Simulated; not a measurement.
# A defect in a wire: (2,2) C nanotube, H placed on top of one C, part 3 of 4

Wanted: the relaxed defect and the transmission past it, beside the channels of the perfect wire.

DFT PBE, plane waves, PAW; relaxation of a wire's period (the session's first sound run).

So far, channels at the energy nearest the Fermi level, one spin: step 3 (the wire at its relaxed period) 2.

## (4) Relaxing the junction

This step: DFT PBE, plane waves, PAW; relaxation of a junction in a wire, ends held.

System of this step: (2,2) C nanotube, H placed on top of one C. The cell holds 73 atoms: 72 C and 1 H. Its edges and angles: a = 9.512 Å, b = 9.512 Å, c = 23.242 Å, α = 90.0°, β = 90.0°, γ = 90.0°. Regions: held atoms, 48 atoms (48 C); free atoms, 25 atoms (24 C and 1 H). Vacuum lies along a and b. The structure's axis is c.

25 atoms at the defect are free to relax, while 48 stay where the perfect wire has them, so that the ends still repeat as a lead. The cutoff is set under the files' recommended one to save time.

input.yaml reads:

```yaml
crystal:
  lattice:
    - [9.512, 0.0, 0.0]
    - [0.0, 9.512, 0.0]
    - [0.0, 0.0, 23.241624588]
  atoms:
    - { symbol: C, position: [0.620001145, 0.586690418, 0.0] }
    - { symbol: C, position: [0.636341847, 0.442004633, 0.0] }
    - { symbol: C, position: [0.413309582, 0.620001145, 0.055555556] }
    - { symbol: C, position: [0.557995367, 0.636341847, 0.055555556] }
    - { symbol: C, position: [0.442004633, 0.363658153, 0.055555556] }
    - { symbol: C, position: [0.586690418, 0.379998855, 0.055555556] }
    - { symbol: C, position: [0.363658153, 0.557995367, 0.0] }
    - { symbol: C, position: [0.379998855, 0.413309582, 0.0] }
    - { symbol: C, position: [0.620001145, 0.586690418, 0.111111111] }
    - { symbol: C, position: [0.636341847, 0.442004633, 0.111111111] }
    - { symbol: C, position: [0.413309582, 0.620001145, 0.166666667] }
    - { symbol: C, position: [0.557995367, 0.636341847, 0.166666667] }
    - { symbol: C, position: [0.442004633, 0.363658153, 0.166666667] }
    - { symbol: C, position: [0.586690418, 0.379998855, 0.166666667] }
    - { symbol: C, position: [0.363658153, 0.557995367, 0.111111111] }
    - { symbol: C, position: [0.379998855, 0.413309582, 0.111111111] }
    - { symbol: C, position: [0.620001145, 0.586690418, 0.222222222] }
    - { symbol: C, position: [0.636341847, 0.442004633, 0.222222222] }
    - { symbol: C, position: [0.413309582, 0.620001145, 0.277777778] }
    - { symbol: C, position: [0.557995367, 0.636341847, 0.277777778] }
    - { symbol: C, position: [0.442004633, 0.363658153, 0.277777778] }
    - { symbol: C, position: [0.586690418, 0.379998855, 0.277777778] }
    - { symbol: C, position: [0.363658153, 0.557995367, 0.222222222] }
    - { symbol: C, position: [0.379998855, 0.413309582, 0.222222222] }
    - { symbol: C, position: [0.620001145, 0.586690418, 0.333333333] }
    - { symbol: C, position: [0.636341847, 0.442004633, 0.333333333] }
    - { symbol: C, position: [0.413309582, 0.620001145, 0.388888889] }
    - { symbol: C, position: [0.557995367, 0.636341847, 0.388888889] }
    - { symbol: C, position: [0.442004633, 0.363658153, 0.388888889] }
    - { symbol: C, position: [0.586690418, 0.379998855, 0.388888889] }
    - { symbol: C, position: [0.363658153, 0.557995367, 0.333333333] }
    - { symbol: C, position: [0.379998855, 0.413309582, 0.333333333] }
    - { symbol: C, position: [0.620001145, 0.586690418, 0.444444444] }
    - { symbol: C, position: [0.636341847, 0.442004633, 0.444444444] }
    - { symbol: C, position: [0.413309582, 0.620001145, 0.5] }
    - { symbol: C, position: [0.557995367, 0.636341847, 0.5] }
    - { symbol: C, position: [0.442004633, 0.363658153, 0.5] }
    - { symbol: C, position: [0.586690418, 0.379998855, 0.5] }
    - { symbol: C, position: [0.363658153, 0.557995367, 0.444444444] }
    - { symbol: C, position: [0.379998855, 0.413309582, 0.444444444] }
    - { symbol: C, position: [0.620001145, 0.586690418, 0.555555556] }
    - { symbol: C, position: [0.636341847, 0.442004633, 0.555555556] }
    - { symbol: C, position: [0.413309582, 0.620001145, 0.611111111] }
    - { symbol: C, position: [0.557995367, 0.636341847, 0.611111111] }
    - { symbol: C, position: [0.442004633, 0.363658153, 0.611111111] }
    - { symbol: C, position: [0.586690418, 0.379998855, 0.611111111] }
    - { symbol: C, position: [0.363658153, 0.557995367, 0.555555556] }
    - { symbol: C, position: [0.379998855, 0.413309582, 0.555555556] }
    - { symbol: C, position: [0.620001145, 0.586690418, 0.666666667] }
    - { symbol: C, position: [0.636341847, 0.442004633, 0.666666667] }
    - { symbol: C, position: [0.413309582, 0.620001145, 0.722222222] }
    - { symbol: C, position: [0.557995367, 0.636341847, 0.722222222] }
    - { symbol: C, position: [0.442004633, 0.363658153, 0.722222222] }
    - { symbol: C, position: [0.586690418, 0.379998855, 0.722222222] }
    - { symbol: C, position: [0.363658153, 0.557995367, 0.666666667] }
    - { symbol: C, position: [0.379998855, 0.413309582, 0.666666667] }
    - { symbol: C, position: [0.620001145, 0.586690418, 0.777777778] }
    - { symbol: C, position: [0.636341847, 0.442004633, 0.777777778] }
    - { symbol: C, position: [0.413309582, 0.620001145, 0.833333333] }
    - { symbol: C, position: [0.557995367, 0.636341847, 0.833333333] }
    - { symbol: C, position: [0.442004633, 0.363658153, 0.833333333] }
    - { symbol: C, position: [0.586690418, 0.379998855, 0.833333333] }
    - { symbol: C, position: [0.363658153, 0.557995367, 0.777777778] }
    - { symbol: C, position: [0.379998855, 0.413309582, 0.777777778] }
    - { symbol: C, position: [0.620001145, 0.586690418, 0.888888889] }
    - { symbol: C, position: [0.636341847, 0.442004633, 0.888888889] }
    - { symbol: C, position: [0.413309582, 0.620001145, 0.944444444] }
    - { symbol: C, position: [0.557995367, 0.636341847, 0.944444444] }
    - { symbol: C, position: [0.442004633, 0.363658153, 0.944444444] }
    - { symbol: C, position: [0.586690418, 0.379998855, 0.944444444] }
    - { symbol: C, position: [0.363658153, 0.557995367, 0.888888889] }
    - { symbol: C, position: [0.379998855, 0.413309582, 0.888888889] }
    - { symbol: H, position: [0.676245891, 0.68410917, 0.444444444], spin: 0.4 }
magnetization:
  spin_polarized: true
kpoints:
  mp_grid: { grid: [1, 1, 1] }
scf:
  occupations: { method: fermi_dirac, width: 0.1 }
hamiltonian:
  xc: pbe
relax:
  constraints:
    - { sites: [0, 1, 2, 3, 4, 5, 6, 7, 8, 9, 10, 11, 12, 13, 14, 15, 16, 17, 18, 19, 20, 21, 22, 23, 48, 49, 50, 51, 52, 53, 54, 55, 56, 57, 58, 59, 60, 61, 62, 63, 64, 65, 66, 67, 68, 69, 70, 71] }
  f_tol: 0.07
  max_steps: 30
basis:
  ecutwfc: "340 eV"
```

Run with:

```sh
$ dft run input.yaml --threads 8 --pin off --max-ram 16384MiB --backend cpu --events-out ev --progress --plain --runs-dir out
```

Numbers of over 12 decimals in the logs are rounded to 6 here.

What it wrote:

```text
[...]
Warning: crystal.symmetry: narrowed to the stabiliser of the relax constraints — unitary ops 2 → 1; lowered at sites 18, 19, 20, 21, 42, 43, 44, 45 (the operations that carried what is held of a site onto what its image site leaves free; the constrained walk keeps no symmetry that its constraints do not admit)
[...]
Crystal: 73 atoms, lattice volume = 2102.859 Å³
Basis set: ecut = 340 eV, 29909 PW (Γ), exchange–correlation on 120×120×288 points (8 copies of the dense FFT grid, shifted against one another)
Bands: 218, of which v1, the nominal top of the filled ones, is band 145 counted from 1 (144 counted from 0)
Symmetry: 1 space group operations
k-points: 1
[...]
Starting moments: Σ|m| = 0.4 μB on 1 of 73 sites
[...]
SCF iter   1: F=—  HF=-18039.157989 eV  |F-HF|=—  |Δ(HF+E_count)|=         —  Δρ=3.41e-2 (↑3.40e-2 ↓3.41e-2)  dr2=1.06e2  dr2_m=5.49e-2  M=0.152 μB ∫|m|=0.224 μB  β_m=0.30  ethr=3.10e-3  ⟨swp⟩=12.0  Hψ=2760  notcnv=0  defer=44
[...]
spin=Collinear: LDOS preconditioning applied to the charge; magnetization (m = ρ↑ − ρ↓) channel mixes plain (no charge-response kernel on spin).
SCF iter   2: F=—  HF=-18012.290213 eV  |F-HF|=—  |Δ(HF+E_count)|=    2.69e1  Δρ=2.04e-2 (↑2.03e-2 ↓2.04e-2)  dr2=2.98e1  dr2_m=3.08e-2  M=0.128 μB ∫|m|=0.212 μB  β_m=0.30  ethr=3.10e-3  ⟨swp⟩=4.0  Hψ=1128  notcnv=0  defer=88
[...]
SCF iter   7: F=—  HF=-18002.986834 eV  |F-HF|=—  |Δ(HF+E_count)|=   2.13e-3  Δρ=7.16e-4 (↑7.16e-4 ↓6.77e-4)  dr2=8.43e-2  dr2_m=1.95e-3  M=0.144 μB ∫|m|=0.232 μB  β_m=0.30  ethr=7.14e-5  ⟨swp⟩=1.0  Hψ=360  notcnv=0  defer=76
[...]
spin-set hold released at iteration 7 (site moments contracting): the magnetisation degrees of freedom join the quasi-Newton model from the next iteration; the mixer history was flushed
SCF iter   8: F=—  HF=-18002.988729 eV  |F-HF|=—  |Δ(HF+E_count)|=   1.90e-3  Δρ=5.38e-4 (↑5.38e-4 ↓4.98e-4)  dr2=5.23e-2  dr2_m=1.21e-3  M=0.152 μB ∫|m|=0.242 μB  β_m=0.65  ethr=2.92e-5  ⟨swp⟩=2.0  Hψ=446  notcnv=0  defer=76
[...]
SCF iter  22: F=-18002.998720 eV  HF=-18002.998720 eV  |F-HF|=8.68e-8  |Δ(HF+E_count)|=   1.48e-6  Δρ=3.39e-6 (↑3.39e-6 ↓2.83e-6)  dr2=1.24e-7  dr2_m=1.65e-7  M=0.653 μB ∫|m|=1.163 μB  ethr=3.05e-10  ⟨swp⟩=2.0  Hψ=734  notcnv=0
at 3 of the mixer's solves, the last at iteration 15, it left a direction of its history that read negative out of its fit and stepped the other way along it
SCF 1 converged in 22 iterations: F = -18002.998720 eV  dr2 = 1.24e-7
[...]
relax step   1: F+E_penalty+E_count = -18002.99871981 eV  Δ(F+E_penalty+E_count) = +0.000e0 eV  max|allowed force component| = 5.180e0 eV/Å  Δτ_max = 0.0000 Å  (22 SCF iters, dr2 threshold 1.00e-4 eV, accepted)
[...]
Starting moments: Σ|m| = 0.4 μB on 1 of 73 sites; this step starts from the density that it was given
[...]
SCF iter  11: F=-18004.247064 eV  HF=-18004.247064 eV  |F-HF|=1.32e-7  |Δ(HF+E_count)|=   2.06e-6  Δρ=3.15e-6 (↑2.89e-6 ↓3.15e-6)  dr2=1.38e-7  dr2_m=1.49e-7  M=0.475 μB ∫|m|=0.918 μB  ethr=5.98e-10  ⟨swp⟩=1.0  Hψ=1209  notcnv=0
SCF 2 converged in 11 iterations: F = -18004.247064 eV  dr2 = 1.38e-7
[...]
relax step   2: F+E_penalty+E_count = -18004.24706366 eV  Δ(F+E_penalty+E_count) = -1.248e0 eV  max|allowed force component| = 4.587e0 eV/Å  Δτ_max = 0.1948 Å  (11 SCF iters, dr2 threshold 1.00e-4 eV, accepted)
SCF iter   1: F=—  HF=-18005.153980 eV  |F-HF|=—  |Δ(HF+E_count)|=         —  Δρ=2.47e-3 (↑2.27e-3 ↓2.47e-3)  dr2=5.72e-1  dr2_m=1.03e-2  M=0.340 μB ∫|m|=0.826 μB  β_m=0.30  ethr=1.96e-3  ⟨swp⟩=6.0  Hψ=1288  notcnv=0  defer=68
[...]
SCF iter  12: F=-18005.095042 eV  HF=-18005.095043 eV  |F-HF|=9.00e-7  |Δ(HF+E_count)|=   3.30e-5  Δρ=4.32e-6 (↑4.32e-6 ↓4.13e-6)  dr2=2.21e-6  dr2_m=5.52e-8  M=0.000 μB ∫|m|=0.005 μB  ethr=1.12e-9  ⟨swp⟩=1.0  Hψ=1560  notcnv=0
WARN: the starting moments were not kept: the SCF closed with an absolute magnetisation of 5.3e-3 μB, where they sum to 0.4 μB in size (1 site). That is at most 0.1 of that sum. Measured as dr2_m measures the in/out step, that magnetisation stands 5.1e-7 eV from none, at or under the dr2_threshold of 1.0e-4 eV: it is no larger than a step whose dr2_m would equal this threshold. The system may hold no moment; this SCF [...]
SCF 3 converged in 12 iterations: F = -18005.095042 eV  dr2 = 2.21e-6
[...]
relax step   3: F+E_penalty+E_count = -18005.09504233 eV  Δ(F+E_penalty+E_count) = -8.480e-1 eV  max|allowed force component| = 1.855e0 eV/Å  Δτ_max = 0.1967 Å  (12 SCF iters, dr2 threshold 1.00e-4 eV, accepted)
[...]
relax step   4: F+E_penalty+E_count = -18005.39790451 eV  Δ(F+E_penalty+E_count) = -3.029e-1 eV  max|allowed force component| = 6.884e-1 eV/Å  Δτ_max = 0.1948 Å  (6 SCF iters, dr2 threshold 1.00e-4 eV, accepted)
[...]
relax step   5: F+E_penalty+E_count = -18005.47405227 eV  Δ(F+E_penalty+E_count) = -7.615e-2 eV  max|allowed force component| = 6.773e-1 eV/Å  Δτ_max = 0.1941 Å  (6 SCF iters, dr2 threshold 6.53e-5 eV, accepted)
[...]
relax step   6: F+E_penalty+E_count = -18005.47063172 eV  Δ(F+E_penalty+E_count) = +3.421e-3 eV  max|allowed force component| = 3.597e-1 eV/Å  Δτ_max = 0.0940 Å  (6 SCF iters, dr2 threshold 6.32e-5 eV, rejected (line search))
SCF iter   1: F=—  HF=-18005.502777 eV  |F-HF|=—  |Δ(HF+E_count)|=         —  Δρ=9.83e-4 (↑8.64e-4 ↓9.83e-4)  dr2=5.86e-2  dr2_m=5.91e-4  M=0.000 μB ∫|m|=0.010 μB  β_m=0.30  ethr=1.54e-4  ⟨swp⟩=3.5  Hψ=896  notcnv=0  defer=70
[...]
SCF iter   9: F=-18005.494381 eV  HF=-18005.494381 eV  |F-HF|=3.45e-9  |Δ(HF+E_count)|=   6.44e-9  Δρ=2.94e-7 (↑2.88e-7 ↓2.94e-7)  dr2=1.07e-8  dr2_m=2.01e-10  M=0.000 μB ∫|m|=0.000 μB  ethr=2.00e-11  ⟨swp⟩=2.0  Hψ=1052  notcnv=0
[...]
SCF 7 converged in 9 iterations: F = -18005.494381 eV  dr2 = 1.07e-8
relax step   7: F+E_penalty+E_count = -18005.49438066 eV  Δ(F+E_penalty+E_count) = -2.033e-2 eV  max|allowed force component| = 5.942e-2 eV/Å  Δτ_max = 0.0468 Å  (9 SCF iters, accepted)
SCF converged after 9 iterations
Magnetization: 0.0001 μB (144.5001 up, 144.4999 down)
Absolute magnetization: 0.0003 μB (∫|ρ↑−ρ↓|, with the PAW one-centre terms)
[...]
Per-site moments (μB) at R_I (Å): [(8.044030615318154e-7, 0.571313), (-7.755901562145873e-7, 0.571313), (1.1681811752461947e-6, 0.571313), (-1.2159143658627882e-6, 0.571313), (9.97867826521229e-7, 0.571313), (-9.395047063894303e-7, 0.571313), (2.9049113769740473e-7, 0.571313), (-1.0155476299121377e-7, 0.571313), (-9.803142815604556e-7, 0.571313), (1.3782575527443287e-6, 0.571313), (-2.6642104658389152e-8, 0.571313),  [...]
Free energy (F): -18005.494381 eV
[...]
Internal energy: -18004.801723 eV  (E = F + TS)
E sigma→0 (E₀):  -18005.148052 eV
Entropy (-TS):   -0.692658 eV (-9.488 meV/atom)
Fermi energy:    -0.864845 eV
[...]
--- Forces (eV/Å), atoms counted from 1 ---
  atom   1  C     -0.00201498     0.09177452    -0.01138347
  atom   2  C      0.01300847    -0.07977067     0.00016551
  atom   3  C     -0.08677315    -0.00860868     0.01326237
  atom   4  C      0.09770369     0.02286327     0.01556062
  atom   5  C     -0.12615173    -0.02159477    -0.00769175
  atom   6  C      0.12285352     0.02006364     0.01989572
  atom   7  C     -0.00969961     0.08905410    -0.00450391
  atom   8  C      0.00112483    -0.10576055     0.01587471
  atom   9  C     -0.02567862     0.17497387     0.02518703
  atom  10  C      0.01954079    -0.14501142    -0.01320776
  atom  11  C     -0.16641431    -0.02917535     0.01039311
  atom  12  C      0.14896185     0.04395064    -0.06286729
  atom  13  C     -0.16473301    -0.03197054     0.01883479
  atom  14  C      0.14930068    -0.00783110     0.03005818
  atom  15  C     -0.00929768     0.12453260     0.01508820
  atom  16  C      0.00583400    -0.13199538     0.01538604
  atom  17  C      0.00036831     0.10838194     0.07462048
  atom  18  C      0.03445094    -0.06202724     0.08867707
  atom  19  C     -0.02784118    -0.01042803     0.44267446
  atom  20  C      0.18557493     0.02285500     0.05055021
  atom  21  C      0.03287754    -0.00051529     0.16515147
  atom  22  C     -0.14575682     0.03977209     0.38952960
  atom  23  C     -0.03414129     0.02456808    -0.02003773
  atom  24  C     -0.03210886    -0.09962867     0.03524448
  atom  25  C      0.01342670     0.01398617    -0.00425982
  atom  26  C     -0.01435285    -0.02271702    -0.00371938
  atom  27  C      0.01850160     0.04023896     0.01179639
  atom  28  C     -0.02971436    -0.01408269     0.05518227
  atom  29  C     -0.00906671     0.00804616     0.02978482
  atom  30  C      0.04063716    -0.01512755    -0.00168159
  atom  31  C      0.02421863     0.00504634     0.02624394
  atom  32  C      0.01508121    -0.01739109     0.00584093
  atom  33  C     -0.00072804     0.02172066    -0.00092958
  atom  34  C     -0.02803532     0.03398784    -0.00505715
  atom  35  C      0.02577728     0.04248189    -0.01717000
  atom  36  C     -0.03217912    -0.01296674    -0.04774884
  atom  37  C     -0.00388261     0.00732387    -0.03415717
  atom  38  C      0.02942331    -0.01846355     0.00525252
  atom  39  C      0.04395351     0.04752925    -0.00412201
  atom  40  C     -0.04507674    -0.05941830     0.00277838
[...]
atom  62  C      0.12024079     0.02095481    -0.02092775
  atom  63  C     -0.01358511     0.11508450    -0.00605574
  atom  64  C      0.00053334    -0.12560320    -0.01426866
  atom  65  C     -0.00138045     0.09239445     0.00917473
  atom  66  C      0.01254472    -0.08009570     0.00058691
  atom  67  C     -0.10136845    -0.00858895     0.00040254
  atom  68  C      0.10853560     0.01258717     0.00167401
  atom  69  C     -0.06679894    -0.02781440     0.00060973
  atom  70  C      0.05863760     0.00864210    -0.00005348
  atom  71  C     -0.01014983     0.09029843     0.00506652
  atom  72  C      0.00227082    -0.10821464    -0.01755176
  atom  73  H     -0.03604711    -0.05906845    -0.00118431
  max |Σ_I F_I| component: 6.21e-5 eV/Å
--- Relaxed structure (7 steps of the walk, 6 accepted, 0 SCFs on fresh bases) ---
  F+E_penalty+E_count = -18005.49438066 eV   max|allowed force component| = 5.942e-2 eV/Å
  atoms:
    - { symbol: C, position: [0.620001, 0.586690418, -6.164381923481709e-11] }
    - { symbol: C, position: [0.636342, 0.442005, -6.164381923481709e-11] }
    - { symbol: C, position: [0.413310, 0.620001, 0.055556] }
    - { symbol: C, position: [0.557995, 0.636342, 0.055556] }
    - { symbol: C, position: [0.442005, 0.363658, 0.055556] }
    - { symbol: C, position: [0.586690418, 0.379999, 0.055556] }
    - { symbol: C, position: [0.363658, 0.557995, -6.164381923481709e-11] }
    - { symbol: C, position: [0.379999, 0.413310, -6.164381923481709e-11] }
    - { symbol: C, position: [0.620001, 0.586690418, 0.111111] }
    - { symbol: C, position: [0.636342, 0.442005, 0.111111] }
    - { symbol: C, position: [0.413310, 0.620001, 0.166667] }
    - { symbol: C, position: [0.557995, 0.636342, 0.166667] }
    - { symbol: C, position: [0.442005, 0.363658, 0.166667] }
    - { symbol: C, position: [0.586690418, 0.379999, 0.166667] }
    - { symbol: C, position: [0.363658, 0.557995, 0.111111] }
    - { symbol: C, position: [0.379999, 0.413310, 0.111111] }
    - { symbol: C, position: [0.620001, 0.586690418, 0.222222] }
    - { symbol: C, position: [0.636342, 0.442005, 0.222222] }
    - { symbol: C, position: [0.413310, 0.620001, 0.277778] }
    - { symbol: C, position: [0.557995, 0.636342, 0.277778] }
    - { symbol: C, position: [0.442005, 0.363658, 0.277778] }
    - { symbol: C, position: [0.586690418, 0.379999, 0.277778] }
    - { symbol: C, position: [0.363658, 0.557995, 0.222222] }
    - { symbol: C, position: [0.379999, 0.413310, 0.222222] }
    - { symbol: C, position: [0.620967, 0.587808, 0.333584] }
    - { symbol: C, position: [0.633157, 0.442553, 0.334219] }
    - { symbol: C, position: [0.415402, 0.619234, 0.389632] }
    - { symbol: C, position: [0.560837, 0.637035, 0.389620] }
    - { symbol: C, position: [0.435281, 0.361125, 0.389608] }
    - { symbol: C, position: [0.584025, 0.381275, 0.390585] }
    - { symbol: C, position: [0.364924, 0.558720, 0.333986] }
    - { symbol: C, position: [0.379203, 0.412666, 0.334128] }
    - { symbol: C, position: [0.644885, 0.604748, 0.444169] }
    - { symbol: C, position: [0.640163, 0.433769, 0.444184] }
    - { symbol: C, position: [0.415611, 0.619316, 0.498678] }
    - { symbol: C, position: [0.561016, 0.637242, 0.498726] }
    - { symbol: C, position: [0.435126, 0.361139, 0.498761] }
    - { symbol: C, position: [0.583916, 0.381443, 0.497758] }
    - { symbol: C, position: [0.365315, 0.558231, 0.444177] }
    - { symbol: C, position: [0.369262, 0.408843, 0.444181] }
[...]
- { symbol: C, position: [0.442005, 0.363658, 0.833333] }
    - { symbol: C, position: [0.586690418, 0.379999, 0.833333] }
    - { symbol: C, position: [0.363658, 0.557995, 0.777778] }
    - { symbol: C, position: [0.379999, 0.413310, 0.777778] }
    - { symbol: C, position: [0.620001, 0.586690418, 0.888889] }
    - { symbol: C, position: [0.636342, 0.442005, 0.888889] }
    - { symbol: C, position: [0.413310, 0.620001, 0.944444] }
    - { symbol: C, position: [0.557995, 0.636342, 0.944444] }
    - { symbol: C, position: [0.442005, 0.363658, 0.944444] }
    - { symbol: C, position: [0.586690418, 0.379999, 0.944444] }
    - { symbol: C, position: [0.363658, 0.557995, 0.888889] }
    - { symbol: C, position: [0.379999, 0.413310, 0.888889] }
    - { symbol: H, position: [0.750243, 0.652263, 0.444120] }
```

The job ended after 82 s (8 threads of Arm Neoverse V1, shared host; peak memory 2.1 GiB).

Relaxation path:

```
step  energy less that of the first step (eV)  largest force component (eV/Å)
   1                                   0.0000                          5.1799
   2                                  -1.2483                          4.5867
   3                                  -2.0963                          1.8550
   4                                  -2.3992                          0.6884
   5                                  -2.4753                          0.6773
   6                                  -2.4719                          0.3597
   7                                  -2.4957                          0.0594
```

Relaxation step 6 was tried and not accepted.

The atoms that moved most (Å):

```
atom      dx      dy      dz  length
 H73   0.704  -0.303  -0.008   0.766
 C33   0.237   0.172  -0.006   0.293
 C40  -0.102  -0.042  -0.006   0.111
 C34   0.036  -0.078  -0.006   0.087
 C37  -0.065  -0.024  -0.029   0.075
 C29  -0.064  -0.024   0.017   0.070
 C38  -0.026   0.014  -0.052   0.060
 C30  -0.025   0.012   0.039   0.048
```

Numbers from this step:

* energy at zero smearing: -18005.1481 eV

The largest force component on a free atom ends at 0.059 eV/Å, under the limit of 0.07. H ends nearest to C at 1.10 Å.

(Continued in part 4 of 4.)

[Logs are printed without paths, hosts, clocks, repeated set-up lines and the standing remarks that a program may print on its own settings, such as how far it seeks lower states.]

[Hosts, paths, dates, database ids (printed as entryN), source tags and the programs' standing remarks are cut or masked in the printed files.]
